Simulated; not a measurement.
# GaP (zincblende (110) film, 5 layers): band gap by G0W0 on LDA, part 2 of 2

How far does one-shot GW move the LDA gap of GaP (zincblende (110) film, 5 layers)?

LDA, then G0W0 on it, plane waves, PAW. Known limits of the many-body steps: not at the basis limit; coarse mesh for a sheet; no spin-orbit coupling.

So far. Step 2 (The LDA band structure): The gap is indirect, with the least direct gap 0.60 eV higher.

**3. One-shot GW**

Now the one-shot GW correction: screening in the RPA, then the self-energy of the levels asked for.

This step: G0W0 on LDA, plane waves, PAW.

Contents of input.yaml:

```yaml
crystal:
  lattice:
    - [3.8540855109, 0.0, 0.0]
    - [0.0, 5.4505, 0.0]
    - [0.0, 0.0, 39.1]
  atoms:
    - { symbol: Ga, position: [0.0, 0.0531789809, 0.414009429] }
    - { symbol: P, position: [0.5, 0.2578852108, 0.3983916418] }
    - { symbol: Ga, position: [0.5, 0.478742144, 0.4500694113] }
    - { symbol: P, position: [0.0, 0.7262558096, 0.4515372254] }
    - { symbol: Ga, position: [0.0, -0.0166443254, 0.5] }
    - { symbol: P, position: [0.5, 0.2345200346, 0.5] }
    - { symbol: Ga, position: [0.5, 0.478742144, 0.5499305887] }
    - { symbol: P, position: [0.0, 0.7262558096, 0.5484627746] }
    - { symbol: Ga, position: [0.0, 0.0531789809, 0.585990571] }
    - { symbol: P, position: [0.5, 0.2578852108, 0.6016083582] }
  periodic: [true, true, false]
kpoints:
  mp_grid: { grid: [6, 4, 1] }
hamiltonian:
  xc: lda
scf:
  occupations: { method: fixed }
  convergence: { dr2_threshold: 1.0e-10 }
gw:
  n_empty_bands: 866
  ecut_chi: 60.0
  qp_bands: [v2, c2]
  qp_kpoints: band_edges
  screening: { model: contour_deformation }
```

Command:

```
> dft run input.yaml --threads 3 --pin off --max-ram 64512MiB --backend cuda --events-out ev --progress --plain --runs-dir out --devices 1 --max-vram 24GiB  # rebuilt from the run's record
```

Numbers of over 12 decimals in the logs are rounded to 6 here.

What it wrote:

```text
GPUs: using 1 of 1 available (devices: 1).
[...]
GPU FFT provider: cuFFT
GPU libraries: cuBLAS 13.8.2, cuFFT 12.4.0, cuSOLVER 12.3.4
Crystal: 10 atoms, lattice volume = 821.362 Å³
Basis set: ecut = 420 eV, 16081 PW (Γ)
Bands: 55, of which v1, the nominal top of the filled ones, is band 45 counted from 1 (44 counted from 0)
Symmetry: 4 space group operations
[...]
k-points: 12 of 24 (time reversal used)
[...]
GPU buffer pool allocated for 291600 grid points (all kernels)
[...]
SCF iter   1: F=—  HF=-22166.199835 eV  |F-HF|=—  |Δ(HF+E_count)|=         —  Δρ=3.10e-3  dr2=8.17e-2  ethr=1.77e-3  ⟨swp⟩=6.5  Hψ=3039  notcnv=0  defer=94
[...]
SCF iter  11: F=-22166.173918 eV  HF=-22166.173918 eV  |F-HF|=2.40e-10  |Δ(HF+E_count)|=  4.69e-10  Δρ=5.30e-8  dr2=2.50e-11  ethr=1.00e-12  ⟨swp⟩=19.5  Hψ=3889  notcnv=0
SCF 1 converged in 11 iterations: F = -22166.173918 eV  dr2 = 2.50e-11
[...]
NSCF: frozen V_eff on 12 k-points
the band table was solved once the SCF had ended and its energy, with any forces and stress, was formed, with the checks that follow a solve (3267 applications of the Hamiltonian). They found nothing against the state; the energy, forces and stress were not computed again (output.eigenvalues in the input reference)
[...]
G₀W₀ screening: q 1/12
[... further progress lines ...]
SCF converged after 11 iterations
Free energy (F): -22166.173918 eV
[...]
Internal energy: -22166.173918 eV  (E = F + TS)
E sigma→0 (E₀):  -22166.173918 eV
Fermi energy:    -5.558998 eV
[...]
--- Band table (eV; the first three rows and the last of 12) ---
[... rows of the band table ...]
  ° read free of the cell's end (the report's vacuum.weakly_bound_levels)
--- G₀W₀: contour deformation, 7 samples at zero and on the imaginary axis and 2 off it, 24 q-points, 866 empty bands' worth ---
  eigenvalues of the whole cell's RPA ε∞ on this k-mesh (on a slab, of 1 + 4πα/V) = 1.2312, 3.3195, 4.2454; static W/v taken at q = 0 is 0.449042
  gw.qp_kpoints: band_edges: 9 of 12 stored k-points solved, in 1 pass; an edge of the gap read off the rows below is read off those points alone
    valence top: of the k-points left out ik 7 came nearest to being solved in a further pass, in band 45 (counted from 1, as in the quasiparticle table): it holds the edge there only if its correction is more favourable than any solved in that band by at least 0.511 eV; those differ by 0.110 eV
    conduction bottom: of the k-points left out ik 10 came nearest to being solved in a further pass, in band 46 (counted from 1, as in the quasiparticle table): it holds the edge there only if its correction is more favourable than any solved in that band by at least 0.564 eV; those differ by 0.203 eV
    ik  band        ε_KS         Σx   Σc(E_QP)       V_xc       Z   E_QP_lin       E_QP  E_QP is
     0    44     -5.8848   -16.3705     1.2703   -14.8682  0.7376    -6.1180    -6.1169  root
     0    45     -5.5590   -17.0563     1.2485   -15.5747  0.7471    -5.7931    -5.7921  root
     0    46     -3.9807    -7.7182    -3.5084   -11.8194  0.7632    -3.3799    -3.3879  root
     0    47     -3.7753    -8.8521    -3.3929   -13.0254  0.7580    -2.9794    -2.9950  root
     1    44     -6.1260   -16.5954     1.3944   -14.9416  0.7432    -6.3868    -6.3854  root
     1    45     -5.8156   -16.0549     1.3826   -14.3997  0.7333    -6.0899    -6.0882  root
     1    46     -3.9865    -7.8453    -3.4358   -11.9500  0.7600    -3.3069    -3.3177  root
     1    47     -3.5116    -8.9634    -3.5711   -13.3225  0.7525    -2.7068    -2.7237  root
     2    44     -6.2955   -15.6886     1.4861   -13.9242  0.7233    -6.5760    -6.5738  root
     2    45     -6.2814   -15.6466     1.5223   -13.8297  0.7270    -6.5782    -6.5760  root
     2    46     -3.9270    -8.7047    -3.3017   -12.7464  0.7576    -3.1736    -3.1871  root
     2    47     -3.8383    -7.7768    -3.4420   -11.9146  0.7589    -3.1302    -3.1426  root
     3    44     -6.1279   -15.9894     1.4827   -14.1947  0.7305    -6.4424    -6.4400  root
     3    45     -5.9703   -15.3789     1.4668   -13.5801  0.7290    -6.3051    -6.3023  root
     3    46     -3.5459    -7.4439    -3.5417   -11.6288  0.7501    -2.8902    -2.9027  root
     3    47     -2.8639    -8.0776    -3.7956   -12.5455  0.7380    -2.1769    -2.1917  root
     4    44     -6.0516   -16.0274     1.3852   -14.3641  0.7356    -6.3314    -6.3296  root
     4    45     -5.8889   -15.7638     1.4558   -13.9983  0.7290    -6.2010    -6.1986  root
     4    46     -3.5150    -7.5000    -3.5143   -11.6665  0.7518    -2.8500    -2.8628  root
     4    47     -3.0982    -8.0414    -3.6371   -12.3466  0.7433    -2.4166    -2.4301  root
     5    44     -6.2834   -15.7199     1.6832   -13.6842  0.7206    -6.6395    -6.6359  root
     5    45     -5.9720   -15.8205     1.5008   -14.0136  0.7271    -6.2805    -6.2781  root
     5    46     -3.3682    -7.4394    -3.6085   -11.7235  0.7495    -2.6776    -2.6925  root
     5    47     -3.2452    -8.1136    -3.6545   -12.4933  0.7475    -2.5031    -2.5199  root
     8    44     -6.4376   -15.6127     1.6924   -13.5899  0.7164    -6.7713    -6.7680  root
     8    45     -6.0260   -15.5102     1.6460   -13.5212  0.7195    -6.3723    -6.3690  root
     8    46     -3.7049    -7.7790    -3.4990   -11.9413  0.7499    -3.0288    -3.0417  root
     8    47     -3.1111    -7.3556    -3.7648   -11.7559  0.7372    -2.4618    -2.4756  root
     9    44     -6.6391   -15.0270     1.9602   -12.6660  0.6998    -7.0472    -7.0399  root
     9    45     -6.1618   -15.2626     1.6545   -13.2646  0.7161    -6.5089    -6.5054  root
     9    46     -4.6752    -7.6148    -3.2183   -11.3696  0.7611    -4.1324    -4.1387  root
     9    47     -4.1370    -6.6636    -3.5065   -10.7556  0.7534    -3.5424    -3.5516  root
    11    44     -6.2612   -15.7924     1.5996   -13.8736  0.7272    -6.5831    -6.5804  root
    11    45     -6.0083   -15.5142     1.6652   -13.5119  0.7182    -6.3485    -6.3453  root
    11    46     -4.2182    -7.9036    -3.4308   -12.0365  0.7568    -3.5036    -3.5162  root
    11    47     -3.0824    -7.5360    -3.7504   -11.9248  0.7321    -2.4279    -2.4440  root
```

Wall time 67 s (1 × NVIDIA H100 80GB HBM3 (shared by 3 runs) with 3 threads of AMD EPYC 7R13 (Zen 3), shared host); peak memory 6.1 GiB; 2 min of CPU time.

This step gave:

```
bands summed                                 : 911
plane waves in the screening matrix          : 887
q-points in the mesh                         : 24
G0W0 gap on the mesh                         : 1.653 eV
k of the valence top                         : 0, 0, 0
k of the conduction bottom                   : -0.5, 0, 0
starting gap on the mesh                     : 0.8838 eV
Z at the valence top                         : 0.7471
Z at the conduction bottom                   : 0.7611
least direct G0W0 gap on the computed points : 2.367 eV
```

The gap on the mesh goes from 0.88 eV to 1.65 eV, a correction of +0.77 eV. Between the two edge states, bare exchange in place of the xc potential would open the gap by 5.24 eV, and correlation takes back 4.47 eV.

Limits: finite bands, cutoff and mesh; coarse mesh for a sheet; no spin-orbit coupling. v1 is the top filled band, c1 the lowest empty one. The levels before and after the correction (eV, zero at the valence-band top of each column):

|  | conduction bottom | valence top |
| --- | --- | --- |
| Kohn-Sham | 0.88 | 0.00 |
| G0W0 | 1.65 | 0.00 |

|  | level | occupation | energy (eV) |
| --- | --- | --- | --- |
| Kohn-Sham | Γ v2 | 2 | -0.326 |
| Kohn-Sham | Γ v1 | 2 | 0.000 |
| Kohn-Sham | Γ c1 | 0 | 1.578 |
| Kohn-Sham | Γ c2 | 0 | 1.784 |
| Kohn-Sham | (-0.5 0 0) v2 | 2 | -1.080 |
| Kohn-Sham | (-0.5 0 0) v1 | 2 | -0.603 |
| Kohn-Sham | (-0.5 0 0) c1 | 0 | 0.884 |
| Kohn-Sham | (-0.5 0 0) c2 | 0 | 1.422 |
| G0W0 | Γ v2 | 2 | -0.325 |
| G0W0 | Γ v1 | 2 | 0.000 |
| G0W0 | Γ c1 | 0 | 2.404 |
| G0W0 | Γ c2 | 0 | 2.797 |
| G0W0 | (-0.5 0 0) v2 | 2 | -1.248 |
| G0W0 | (-0.5 0 0) v1 | 2 | -0.713 |
| G0W0 | (-0.5 0 0) c1 | 0 | 1.653 |
| G0W0 | (-0.5 0 0) c2 | 0 | 2.241 |

The parts of the quasiparticle energy at the two band edges (eV; QP = start + Σx + Σc − Vxc):

| run | edge | start | Σx | Σc | Vxc | Z | QP |
| --- | --- | --- | --- | --- | --- | --- | --- |
| G0W0 | valence top | -5.56 | -17.06 | 1.25 | -15.57 | 0.75 | -5.79 |
| G0W0 | conduction bottom | -4.68 | -7.61 | -3.22 | -11.37 | 0.76 | -4.14 |

**4. What spin-orbit coupling does to the gap**

Spin-orbit coupling can split or shift the edges; a non-collinear run measures by how much.

This step: DFT, LDA with spin-orbit coupling, plane waves, PAW.

input.yaml, the sections that differ from step 3:

```yaml
kpoints:
  mp_grid: { grid: [6, 4, 1] }
  band_path:
    path: [[0.0, 0.0, 0.0], [0.5, 0.0, 0.0], [0.5, 0.5, 0.0], [0.0, 0.5, 0.0]]
    npoints: 1
scf:
  occupations: { method: fermi_dirac, width: 0.02 }
  n_extra_bands: 14
magnetization:
  noncollinear: true
  spin_orbit: true
output:
  eigenvalues: true
# crystal, hamiltonian: as in step 3
# gw: removed
```

What it wrote:

```text
[...]
GPUs: using 1 of 1 available (devices: 1).
[...]
non-collinear run that drives no moment, with spin-orbit: no starting moment large enough to seed its density (crystal.atoms[].spin), no starting occupations that ask for one, no magnetisation constraint and no magnetic field, so the semilocal B_xc is pinned to zero
[...]
GPU FFT provider: cuFFT
GPU libraries: cuBLAS 13.8.2, cuFFT 12.4.0, cuSOLVER 12.3.4
Crystal: 10 atoms, lattice volume = 821.362 Å³
Basis set: ecut = 420 eV, 16081 PW (Γ)
Bands: 104, of which v1, the nominal top of the filled ones, is band 90 counted from 1 (89 counted from 0)
Symmetry: 4 space group operations + 4 with time reversal
[...]
k-points: 12 of 24 (time reversal used)
Projection manifold: j_resolved (fully-relativistic pseudo-atomic orbitals)
[...]
GPU buffer pool allocated for 291600 grid points (all kernels)
[...]
SCF iter   1: F=—  HF=-22168.536535 eV  |F-HF|=—  |Δ(HF+E_count)|=         —  Δρ=2.22e-2  dr2=5.85e0  dr2_m=0.00e0 (ungated)  ethr=3.10e-3  |M|=0.00e0 ∫|m|=0.00e0 μB  |m|>n=0.0e0 m-floor=0.0e0 τ_xc=0.0e0  β_m=0.30  ⟨swp⟩=9.6  Hψ=7614  notcnv=0  defer=4
[...]
spin=Noncollinear: Resta preconditioning applied to the charge; magnetization (m_x, m_y, m_z) channels mix plain (no charge-response kernel on spin).
SCF iter   2: F=—  HF=-22167.083026 eV  |F-HF|=—  |Δ(HF+E_count)|=    1.45e0  Δρ=1.38e-2  dr2=1.83e0  dr2_m=0.00e0 (ungated)  ethr=3.10e-3  |M|=0.00e0 ∫|m|=0.00e0 μB  |m|>n=0.0e0 m-floor=0.0e0 τ_xc=0.0e0  β_m=0.47  ⟨swp⟩=3.0  Hψ=1912  notcnv=0  defer=96
[...]
SCF iter  10: F=-22166.557819 eV  HF=-22166.557819 eV  |F-HF|=1.66e-8  |Δ(HF+E_count)|=   6.13e-8  Δρ=1.49e-6  dr2=2.24e-8  dr2_m=0.00e0 (ungated)  ethr=1.11e-10  |M|=0.00e0 ∫|m|=0.00e0 μB  |m|>n=0.0e0 m-floor=0.0e0 τ_xc=0.0e0  ⟨swp⟩=16.0  Hψ=5490  notcnv=0
SCF 1 converged in 10 iterations: F = -22166.557819 eV  dr2 = 2.24e-8
[...]
concurrent solve slots: 2 of 3 are kept, ahead of what memory takes: no pass of the eigensolver takes more rounds on 2
[...]
SCF converged after 10 iterations
Magnetization: |M| = 0.0000 μB,  M = (+0.0000, +0.0000, +0.0000) μB
Absolute magnetization: 0.0000 μB (∫|m|)
  site 0: m = (+0.0000, +0.0000, +0.0000) μB, |m| = 0.0000 μB  (R = 0.95 Å)
  site 1: m = (+0.0000, +0.0000, +0.0000) μB, |m| = 0.0000 μB  (R = 0.95 Å)
  site 2: m = (+0.0000, +0.0000, +0.0000) μB, |m| = 0.0000 μB  (R = 0.97 Å)
  site 3: m = (+0.0000, +0.0000, +0.0000) μB, |m| = 0.0000 μB  (R = 0.95 Å)
  site 4: m = (+0.0000, +0.0000, +0.0000) μB, |m| = 0.0000 μB  (R = 0.97 Å)
  site 5: m = (+0.0000, +0.0000, +0.0000) μB, |m| = 0.0000 μB  (R = 0.97 Å)
  site 6: m = (+0.0000, +0.0000, +0.0000) μB, |m| = 0.0000 μB  (R = 0.97 Å)
  site 7: m = (+0.0000, +0.0000, +0.0000) μB, |m| = 0.0000 μB  (R = 0.95 Å)
  site 8: m = (+0.0000, +0.0000, +0.0000) μB, |m| = 0.0000 μB  (R = 0.95 Å)
  site 9: m = (+0.0000, +0.0000, +0.0000) μB, |m| = 0.0000 μB  (R = 0.95 Å)
Free energy (F): -22166.557819 eV
[...]
Internal energy: -22166.557819 eV  (E = F + TS)
E sigma→0 (E₀):  -22166.557819 eV
Fermi energy:    -5.116401 eV
[...]
--- Band table (eV; the first three rows and the last of 12) ---
[... rows of the band table ...]
```

Wall time 7.3 s (1 × NVIDIA H100 80GB HBM3 (shared by 3 runs) with 3 threads); peak memory 1.4 GiB.

This step gave:

* gap: 0.8820 eV
* valence top at: Γ
* conduction bottom at: X
* least direct gap: 1.487 eV
* cell height: 39.1 Å
* thickness between outer atoms: 7.946 Å
* ionisation potential (top face): 5.557 eV
* electron affinity (top face): 4.675 eV

The gap is that of LDA.

With spin-orbit coupling the LDA gap goes from 0.884 eV to 0.882 eV, a change of −0.002 eV, read at the same corners and edge points and on the mesh. Added to the G0W0 gap, 1.653 eV, it gives 1.652 eV.

**5. Results**

* LDA gap: 0.88 eV, indirect
* G0W0 gap on the mesh: 1.65 eV, from k = Γ to k = (-0.500, 0.000, 0.000)
* with the spin-orbit change: 1.65 eV
* GW settings: 6×4×1 mesh, 866 empty bands, screening to 60 eV
* known limits: not at the basis limit; coarse mesh for a sheet

What this shows: The correction moves the gap on the mesh from 0.88 eV to 1.65 eV (+0.77 eV): the valence edge shifts by −0.23 eV and the conduction edge by +0.54 eV on the run's own scale; in a sheet such absolute shifts are far from their band limit. Z is 0.75 and 0.76 at the edges, as usual for well-defined quasiparticles. The GW step took 67 s, about 11 times the 5.8 s of the LDA step. Bands and cutoff are finite, so the gap is not at the basis limit. The miss can reach some tenths of an eV and take either sign; the mesh is an error of its own. In a film the band edges may be surface states, so its gap need not approach the bulk's. At these cutoffs the gaps of films stand short of the band limit, often by tenths of an eV, while the trend with thickness is less touched. The mesh in the plane is coarse for a sheet; gap and any exciton binding can still move on denser ones.

[Paths, hosts, dates, memory and timing lines, banners, echoed tables and standing remarks are left out of the program output.]

[Logs are printed without paths, hosts, clocks, repeated set-up lines and the standing remarks that a program may print on its own settings, such as how far it seeks lower states.]

[Runs of the session that timed out or met a known fault of the program may be left out.]

[Cells called generated may have been cut or substituted from an entry of the Crystallography Open Database or the Materials Project.]

[Hosts, paths, dates, database ids (printed as entryN), source tags and the programs' standing remarks are cut or masked in the printed files.]
